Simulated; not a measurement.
**Ru(0001) / 3 × (3 Tc(0001), 3 Ru(0001)) / Ru(0001): do interface resistances add?**

Aim: resistance against the number of bilayers, first Ru(0001) / 3 × (3 Tc(0001), 3 Ru(0001)) / Ru(0001).

Method: plane-wave DFT, PBE, PAW files; ballistic transport by layer matching (Landauer), zero bias.

### Step 1. Starting point

The cell holds 24 atoms: 15 Ru and 9 Tc. Its edges and angles: a = 2.706 Å, b = 2.706 Å, c = 52.409 Å, α = 90.0°, β = 90.0°, γ = 120.0°. It derives from Ru and Tc. Regions: lead, 9 atoms (9 Ru); films, 15 atoms (9 Tc and 6 Ru). The structure is stacked along c, and the current runs across the ab planes.

### Step 2. With 3 films

The film is laid into the lead at the lead's in-plane lattice, and the cell closes on the lead's own image. The mesh across the current, 30×30, is finer than the density's, because channels open and close sharply across the zone. Energies from -1 to 1 eV in steps of 0.036 eV cover the slope of the Fermi function at 300 K, so the program can form a conductance.

File input.yaml:

```yaml
crystal:
  lattice:
    - [2.7058, 0.0, 0.0]
    - [-1.3529, 2.3432915376, 0.0]
    - [0.0, 0.0, 52.4087090449]
  atoms:
    - { symbol: Ru, position: [0.3333333333, 0.6666666667, 0.0204255174] }
    - { symbol: Ru, position: [0.6666666667, 0.3333333333, 0.0612765523] }
    - { symbol: Ru, position: [0.3333333333, 0.6666666667, 0.1021275871] }
    - { symbol: Ru, position: [0.6666666667, 0.3333333333, 0.142978622] }
    - { symbol: Tc, position: [0.3333333333, 0.6666666667, 0.1849171659] }
    - { symbol: Tc, position: [0.6666666667, 0.3333333333, 0.227943219] }
    - { symbol: Tc, position: [0.3333333333, 0.6666666667, 0.270969272] }
    - { symbol: Ru, position: [0.6666666667, 0.3333333333, 0.3129078159] }
    - { symbol: Ru, position: [0.3333333333, 0.6666666667, 0.3537588508] }
    - { symbol: Ru, position: [0.6666666667, 0.3333333333, 0.3946098856] }
    - { symbol: Tc, position: [0.3333333333, 0.6666666667, 0.4365484296] }
    - { symbol: Tc, position: [0.6666666667, 0.3333333333, 0.4795744826] }
    - { symbol: Tc, position: [0.3333333333, 0.6666666667, 0.5226005356] }
    - { symbol: Ru, position: [0.6666666667, 0.3333333333, 0.5645390795] }
    - { symbol: Ru, position: [0.3333333333, 0.6666666667, 0.6053901144] }
    - { symbol: Ru, position: [0.6666666667, 0.3333333333, 0.6462411492] }
    - { symbol: Tc, position: [0.3333333333, 0.6666666667, 0.6881796932] }
    - { symbol: Tc, position: [0.6666666667, 0.3333333333, 0.7312057462] }
    - { symbol: Tc, position: [0.3333333333, 0.6666666667, 0.7742317992] }
    - { symbol: Ru, position: [0.6666666667, 0.3333333333, 0.8161703431] }
    - { symbol: Ru, position: [0.3333333333, 0.6666666667, 0.857021378] }
    - { symbol: Ru, position: [0.6666666667, 0.3333333333, 0.8978724129] }
    - { symbol: Ru, position: [0.3333333333, 0.6666666667, 0.9387234477] }
    - { symbol: Ru, position: [0.6666666667, 0.3333333333, 0.9795744826] }
kpoints:
  mp_grid: { grid: [16, 16, 1] }
hamiltonian:
  xc: pbe
scf:
  occupations: { method: fermi_dirac, width: 0.1 }
output:
  transmission: { leads: [[0, 2]], kmesh: [30, 30], e_range: [-1.0, 1.0], de: 0.036 }
  write_potential: true
  write_density: true
  volumetric_format: npy
  elf: true
```

The run is started by

```
dft run input.yaml --threads 4 --pin off --max-ram 8192MiB --backend cpu --events-out ev --progress --plain --runs-dir out
```

Numbers of over 12 decimals in the logs are rounded to 6 here.

What it wrote:

```text
Engine: dft, aarch64-unknown-linux-gnu
Pseudopotentials: kind: paw
Pseudopotential: Ru, paw, valence charge 16, recommended cutoff 420 eV (normal), Ru.paw
Pseudopotential: Tc, paw, valence charge 15, recommended cutoff 500 eV (normal), Tc.paw
Functional definition: PBE
  parameter kappa = 0.804
  parameter beta = 0.066725
  exchange = pbe_x(kappa = kappa, mu = beta*pi^2/3)
  correlation = pbe_c(beta = beta)
Crystal: 24 atoms, lattice volume = 332.296 Å³
Basis set: ecut = 500 eV, 8303 PW (Γ)
Bands: 225, of which v1, the nominal top of the filled ones, is band 188 counted from 1 (187 counted from 0)
Symmetry: 12 space group operations
Space group: P-6m2 (ITA 187), of the structure as read, at distance tolerance 6.9e-5 Å
k-points: 30 of 256 (time reversal used)
Non-local potential: Ru, projectors of the file, l = 0: 3, l = 1: 2, l = 2: 2, l = 3: 1
Non-local potential: Tc, projectors of the file, l = 0: 3, l = 1: 3, l = 2: 2, l = 3: 2
PAW form: soft (Blöchl's): semilocal exchange-correlation on the pseudo side does not see the compensation charge
PAW one-centre angular grid: Ru, 590 points (default); XC on 64 Gauss nodes
PAW one-centre angular grid: Tc, 590 points (default); XC on 64 Gauss nodes
Initial density: superposition of atomic densities (chi_scale 0.1, normalization cell, long waves of neutral atoms (reshape's long-wave potential 34.95 eV rms, cloud 2.93 Å wide))
Initial wavefunctions: pseudopotential atomic-orbital guess
Functional: x = pbe(κ = 0.804, μ = 0.219515), c = pbe(β = 0.066725)
SCF iter   1: F=—  HF=-136866.369083 eV  |F-HF|=—  |Δ(HF+E_count)|=         —  Δρ=3.40e-1  dr2=8.18e3  ethr=3.10e-3  ⟨swp⟩=4.9  Hψ=21113  notcnv=0  defer=26
preconditioner: auto → Kerker (q_TF=auto, 2.784 Å⁻¹)  [metal: Δε(μ)=0.008 eV  Ē_g=5.861 eV  σ=0.100 eV  W_gap=0.02  n_scr=124 (ndim 8)  ℏωp=27.6 eV  f_vac=0.000  D(μ)=25.09/eV (n_scr^D=318)]
SCF iter   2: F=—  HF=-136784.736722 eV  |F-HF|=—  |Δ(HF+E_count)|=    8.16e1  Δρ=1.33e-1  dr2=1.64e3  ethr=3.10e-3  ⟨swp⟩=2.9  Hψ=14317  notcnv=0  defer=141
SCF iter   3: F=—  HF=-136764.629406 eV  |F-HF|=—  |Δ(HF+E_count)|=    2.01e1  Δρ=3.29e-2  dr2=3.83e1  ethr=3.10e-3  ⟨swp⟩=3.5  Hψ=12034  notcnv=0  defer=44
SCF iter   4: F=—  HF=-136763.419674 eV  |F-HF|=—  |Δ(HF+E_count)|=    1.21e0  Δρ=8.33e-3  dr2=2.91e0  ethr=3.10e-3  ⟨swp⟩=2.1  Hψ=8508  notcnv=0  defer=43
SCF iter   5: F=—  HF=-136763.274320 eV  |F-HF|=—  |Δ(HF+E_count)|=   1.45e-1  Δρ=3.01e-3  dr2=1.50e-1  ethr=7.76e-4  ⟨swp⟩=2.1  Hψ=7333  notcnv=0  defer=46
SCF iter   6: F=—  HF=-136763.269112 eV  |F-HF|=—  |Δ(HF+E_count)|=   5.21e-3  Δρ=5.72e-4  dr2=1.67e-2  ethr=4.00e-5  ⟨swp⟩=1.8  Hψ=8714  notcnv=0  defer=46
SCF iter   7: F=—  HF=-136763.269172 eV  |F-HF|=—  |Δ(HF+E_count)|=   5.99e-5  Δρ=2.30e-4  dr2=2.73e-3  ethr=4.47e-6  ⟨swp⟩=1.1  Hψ=6716  notcnv=0  defer=46
SCF iter   8: F=—  HF=-136763.269133 eV  |F-HF|=—  |Δ(HF+E_count)|=   3.94e-5  Δρ=6.55e-5  dr2=1.60e-4  ethr=7.28e-7  ⟨swp⟩=1.4  Hψ=6738  notcnv=0  defer=46
SCF iter   9: F=—  HF=-136763.269147 eV  |F-HF|=—  |Δ(HF+E_count)|=   1.43e-5  Δρ=1.89e-5  dr2=3.29e-5  ethr=4.27e-8  ⟨swp⟩=2.1  Hψ=7214  notcnv=0  defer=46
SCF iter  10: F=—  HF=-136763.270563 eV  |F-HF|=—  |Δ(HF+E_count)|=   1.42e-3  Δρ=4.65e-6  dr2=5.65e-7  ethr=8.77e-9  ⟨swp⟩=1.4  Hψ=6817  notcnv=0  defer=46
SCF iter  11: F=—  HF=-136763.270563 eV  |F-HF|=—  |Δ(HF+E_count)|=   1.10e-8  Δρ=1.28e-6  dr2=3.27e-7  ethr=2.67e-11  ⟨swp⟩=7.7  Hψ=17852  notcnv=0
SCF iter  12: F=-136763.270563 eV  HF=-136763.270563 eV  |F-HF|=1.92e-9  |Δ(HF+E_count)|=   1.05e-9  Δρ=4.80e-7  dr2=2.20e-9  ethr=2.67e-11  ⟨swp⟩=1.0  Hψ=13583  notcnv=0
SCF 1 converged in 12 iterations: F = -136763.270563 eV  dr2 = 2.20e-9
  greatest PAW one-centre occupation: 0.998 electrons in one spin orbital (limit 2), on the Ru atom at site 19 (counted from 0), in its partial waves of l = 0
transmission: 965 of 9646 steps passed
transmission: 1930 of 9646 steps passed
[...]
transmission: 9646 of 9646 steps passed
SCF converged after 12 iterations
Free energy (F): -136763.270563 eV
Harris-Foulkes:  -136763.270563 eV  (|F-HF|=1.92e-9)
Internal energy: -136762.552188 eV  (E = F + TS)
E sigma→0 (E₀):  -136762.911375 eV
Entropy (-TS):   -0.718375 eV (-29.932 meV/atom)
Fermi energy:    23.098783 eV
--- Per-component energies (eV) ---
  E_band       = -1238.992407
  E_kinetic    = 13331.960724
  E_local      = -32799.989684  (includes V_loc(G=0)·N_el)
  E_nonlocal   = 7718.552458
  E_hartree    = 10583.240174
  E_xc         = -5017.956454
  E_vxc        = -6248.895343  (∫ρ·V_xc dr)
  E_paw        = -81414.854190  (= ΣΔE_a)
  E_vpaw       = -4407.097861  (= ΣTr[D̂ρ^β])
  E_aug_tail   = 0.001210  (compensation charges beyond the density's cutoff)
  E_ewald      = -49163.506427
  E_smearing   = -0.718375  (= −TS)
  E_closure    = 0.000000  (closes the sum)
  Σ components = -136763.270563   (vs F -136763.270563, Δ=0.00e0)
--- Band table (eV; the first three rows and the last of 30) ---
  k-point 0: bands = [... 184 lower, 21.9235, 21.9311, 21.9311, 22.1907, 22.1907, 22.2895, 22.2895, 22.3656, ... 33 higher]
  k-point 1: bands = [... 184 lower, 22.0010, 22.0303, 22.0396, 22.1202, 22.1501, 22.1824, 22.2420, 22.3121, ... 33 higher]
  k-point 2: bands = [... 184 lower, 21.9226, 21.9772, 22.0044, 22.0347, 22.0755, 22.1019, 22.1570, 22.1750, ... 33 higher]
  k-point 29: bands = [... 184 lower, 23.1186, 23.6413, 23.6420, 23.9200, 24.0171, 24.1283, 24.1470, 24.1524, ... 33 higher]
--- Transmission ---
  basis      : 61 plane waves across, 106 finite elements along
  points     : 91, standing for a mesh of 30 x 30
  filling    : by the input's occupations and mesh, since the crystals that have channels conduct as metals do. If one of these is a semiconductor, that mesh has misplaced its level
  energies   : 56 from -1.000000 to 0.980000 eV about the Fermi level, 0.036000 eV apart; the leads are filled to 0.000000 eV, and channels, transmission and decay are at 0.008000 eV
  crystal 0  : Ru2, at the sites [0, 2], period 4.2819 Å, over 19.27 Å; its Hamiltonian steps by up to 18.7 meV
    offset         : up to 0.0000 Å between an atom of the period and one for which it stands
    filled         : 3.4 meV under the level at which it is neutral
    channels       : 1.375556e0 a spin
    conductance    : 1.6914e15 S/m² at 300 K; may be off by some 0.0 % by where its bands' edges are placed, 3.7 % from the k-mesh, 0.1 % from the distance to neutral
    slowest decay  : 0.0729 /Å at (0.2667, 0.2000)
  junction   : crystal 0 to crystal 0, -0.70 to 47.43 Å
    transmission   : 9.423882e-1 a spin
    conductance    : 1.1104e15 S/m² at 300 K (1.0845e15 on every other point, 1.1133e15 on every other energy)
    error estimate : 0.3 % from the energy spacing and 1.5 % from band edges of the leads and from resonances (wavevectors taken as independent; lower de), 5.3 % from the k-mesh, 27.9 % from the steps of its leads' Hamiltonians or their offsets (lay more layers), 0.2 % from the distance to neutral
    resistance     : 3.0940e-4 Ω µm² beyond half of each lead's own
```

The job ended after 9.5 min (4 threads of Arm Neoverse V2, shared host; peak memory 3.3 GiB).

Numbers from this step:

| Quantity | Value |
| --- | --- |
| free energy | -136763.2706 eV |
| energy at zero smearing | -136762.9114 eV |
| Fermi energy | 23.10 eV |
| cell area | 6.340 Å² |
| step of the lead's potential | 18.7 meV |
| ballistic conductance of the lead | 1.69e15 S/m² |
| estimated errors of the lead's conductance | 0, 3.7, 0.1 % (band edges, k-mesh, distance from neutral) |
| lead conductance per cell | 1.384 G₀ |
| conductance of the junction | 1.11e15 S/m² |
| junction conductance per cell | 0.9087 G₀ |
| estimated errors of the junction's conductance | 0.3, 1.5, 5.3, 27.9, 0.2 % (energy step, band edges, k-mesh, leads' steps, distance from neutral) |
| area resistance that the stack adds (contact term taken off, spin by spin) | 0.3094 fΩ m² |

Per spin. The transmission, zone mean by energy, zero at the Fermi level:

```
energy (eV)  transmission, zone mean
     -1.000                    0.544
     -0.928                    0.635
     -0.856                    0.697
     -0.820                    0.765
     -0.784                    0.710
     -0.748                    0.761
     -0.712                    0.750
     -0.676                    0.711
     -0.604                    0.789
     -0.532                    0.797
     -0.460                    0.862
     -0.388                    0.878
     -0.316                    0.865
     -0.244                    0.839
     -0.172                    0.857
     -0.100                    0.824
     -0.028                    0.895
      0.008                    0.942
      0.080                    0.904
      0.152                    0.839
      0.224                    0.819
      0.296                    0.751
      0.368                    0.699
      0.440                    0.777
      0.512                    0.737
      0.584                    0.579
      0.656                    0.535
      0.692                    0.597
      0.764                    0.709
      0.836                    0.739
      0.908                    0.724
      0.980                    0.807
```

Per spin. Open channels, zone mean, lead against energy, zero at the Fermi level:

energy (eV), open channels, zone mean, lead and a bar from the least value:
```
   -1.000       1.46 ###########
   -0.964       1.45 ###########
   -0.892       1.51 ##############
   -0.856       1.49 #############
   -0.784       1.47 ############
   -0.748       1.47 ############
   -0.676       1.48 ############
   -0.640       1.51 ##############
   -0.568       1.50 #############
   -0.532       1.54 ################
   -0.460       1.54 ################
   -0.424       1.51 ##############
   -0.352       1.46 ###########
   -0.316       1.46 ###########
   -0.244       1.47 ############
   -0.208       1.40 ########
   -0.136       1.38 ######
   -0.100       1.38 #######
   -0.028       1.36 ######
    0.008       1.38 ######
    0.080       1.46 ###########
    0.116       1.39 #######
    0.188       1.34 ####
    0.224       1.27 
    0.296       1.26 
    0.332       1.32 ###
    0.404       1.34 ####
    0.440       1.41 ########
    0.512       1.52 ##############
    0.548       1.46 ###########
    0.620       1.42 #########
    0.656       1.35 #####
    0.728       1.54 ###############
    0.764       1.52 ###############
    0.836       1.80 ##############################
    0.872       1.76 ############################
    0.944       1.74 ###########################
    0.980       1.80 ##############################
```

Transmission over k1 and k2. At 0.0080 eV from the Fermi level.

Values, 12 rows by 16 columns, each cell a mean:
```
2.25 2.43 1.02 0.71 0.00 0.31 0.74 1.81 2.66 1.67 0.85 0.90 0.96 0.94 0.84 1.23
0.71 1.35 1.13 0.74 0.04 0.00 0.15 0.92 1.43 0.92 0.66 0.91 0.98 0.97 0.96 0.83
0.66 0.39 0.43 0.20 0.50 0.50 0.50 0.55 0.45 0.48 0.39 0.47 0.88 0.97 0.98 0.95
0.68 0.03 0.00 0.22 1.20 1.69 1.83 1.82 1.45 0.55 0.10 0.00 0.28 0.94 0.81 0.82
0.80 0.80 0.21 0.19 1.29 1.78 1.09 0.97 1.26 1.72 0.97 0.20 0.23 0.88 0.77 1.20
2.54 2.15 1.05 0.32 1.22 1.63 0.97 1.65 1.68 1.07 1.70 1.14 0.44 0.88 1.95 2.58
2.10 1.95 1.14 0.74 0.40 1.28 1.65 1.03 1.48 0.98 1.30 1.84 0.68 0.41 1.09 1.63
0.65 0.92 0.55 0.72 0.02 0.17 0.88 1.74 1.44 1.30 1.65 1.83 0.53 0.12 0.14 0.70
0.93 0.95 0.98 0.85 0.24 0.00 0.11 0.62 1.21 1.47 1.44 1.21 0.62 0.10 0.00 0.00
0.96 0.97 0.97 0.96 0.92 0.78 0.78 0.79 0.52 0.19 0.14 0.18 0.24 0.68 0.77 0.78
0.75 0.91 0.97 0.97 0.97 0.74 0.65 1.84 1.81 0.84 0.18 0.00 0.20 1.00 1.84 1.54
2.39 1.25 0.64 0.95 0.93 0.77 0.88 2.40 2.67 1.31 0.69 0.45 0.47 0.88 1.08 2.54
```
Columns: k1 (b1) from -0.5 to 0.467; rows upwards: k2 (b2) from -0.5 to 0.467.

Open channels over k1 and k2. At 0.0080 eV from the Fermi level.

Ten even steps from '_' (0.00) to '@' (3.00), each cell a mean:
```
@@@@@@@@------______::----%%@@@@@@@@----------------------%%
**@@@@@@**----________..----@@@@@@@@------------------------
--====@@==----____________--====@@==------------------------
----------==**--------------++====--------------------------
--........====++++++++++++++++**==--........----------------
--________----********************--::________::------------
--..______----**********************==--..______------------
----::____----************************++--::____------------
====----__----**************##************----__------======
@@@@****--==--************%%@@%%%%**********==--==--**@@@@@@
@@@@@@@@--==++************##@@@@@@************++**--++@@@@@@
@@@@@@@@%%--++--++**********@@@@@@@@************--++--%%%%@@
********------..--==************%%**************----..----**
--------------____----**************************----____----
--------------______::--++**********************----______::
--------------..______..--==********************----________
----------------::________--==******************----________
----------------------------++++==--------------**++--------
----------------------------##--==--............==----##----
==------------------------@@@@@@@@----__________----%%@@@@@@
@@**----------------------@@@@@@@@**----..______------@@@@@@
@@@@%%--------------------@@@@@@@@@@------::::::------++@@@@
```
Columns: k1 (b1) from -0.5 to 0.467; rows upwards: k2 (b2) from -0.5 to 0.467.

ELF in the ca plane at fractional y = 0.333, with atoms of Ru and Tc within 0.2 Å of it. It is the smooth field of the valence electrons, not physical close to the nuclei.

Ten even steps from '0' (0.22) to '9' (0.71), each cell a mean:
```
00001047731100011157621100011169831210011147
11111186771111110386851221231397971221121276
21121283472121110482661221231592681232231383
10011177861110010387851210121398971221121277
01101026520101101146411101111047621101101136
03310101101014300101111025301101111014400101
14410111111025400111111036400211111016510111
02310101101013200001101014201102101013300101
```
Columns run along c (16.0 Å, from fractional 0.01 to 0.32 of the cell), rows up along a (2.7 Å). Atoms in or near the plane, at fractional coordinates: Ru at (0.06, 0.67), Ru at (0.14, 0.67), Tc at (0.23, 0.67), Ru at (0.31, 0.67).

Electrostatic potential energy in the ca plane at fractional y = 0.333, with atoms of Ru and Tc within 0.2 Å of it. With pseudopotentials it is smooth inside the atoms' cores, unlike the true potential.

Ten even steps from '0' (-85 eV) to '9' (23 eV), each cell a mean:
```
99999974579999999864589999999964589999999974
99999841148999999720269999999720059999999840
99999830038999999610059999999710048999999730
99999841158999999731269999999830169999999841
99899986689998999975689998999975689998999976
97789999999987799999999987899999999987799999
87789999999986789999999987799999999987789999
98889998899987899998999988899998999998899998
```
Columns run along c (16.0 Å, from fractional 0.01 to 0.32 of the cell; values clipped at the 3rd and 97th percentile), rows up along a (2.7 Å). Atoms in or near the plane, at fractional coordinates: Ru at (0.06, 0.67), Ru at (0.14, 0.67), Tc at (0.23, 0.67), Ru at (0.31, 0.67).

Valence density in the ca plane at fractional y = 0.333, with atoms of Ru and Tc within 0.2 Å of it. It is the smooth field of the valence electrons, not physical close to the nuclei.

Ten even steps from '0' (0.29 × 1e0 e/Å³) to '9' (9.81 × 1e0 e/Å³), each cell a mean:
```
00000013310000000024200000000013200000000013
00000048730000000158620000000146620000000048
00000059940000000179830000000156730000000159
00000037730000000157620000000046520000000037
00000012200000000012100000000012100000000012
01100000000001100000000001000000000001100000
01100000000001100000000001100000000001100000
00000000000001000000000001000000000000000000
```
Columns run along c (16.0 Å, from fractional 0.01 to 0.32 of the cell), rows up along a (2.7 Å). Atoms in or near the plane, at fractional coordinates: Ru at (0.06, 0.67), Ru at (0.14, 0.67), Tc at (0.23, 0.67), Ru at (0.31, 0.67).

The lead's potential steps by 19 meV from period to period, small in itself. The program estimates the junction's conductance to 5.3 % from the k-mesh, 0.2 % from the leads' distance from neutral and 28 % from their steps; more lead layers would test the latter.

By hand: 1/G − 1/G_lead = 1/1.110 − 1/1.691 = 0.309 fΩ m² with G in 10¹⁵ S/m².

(Part 1 of 2 ends here.)

[Logs are printed without paths, hosts, clocks, repeated set-up lines and the standing remarks that a program may print on its own settings, such as how far it seeks lower states.]

[Hosts, paths, dates, database ids (printed as entryN), source tags and the programs' standing remarks are cut or masked in the printed files.]
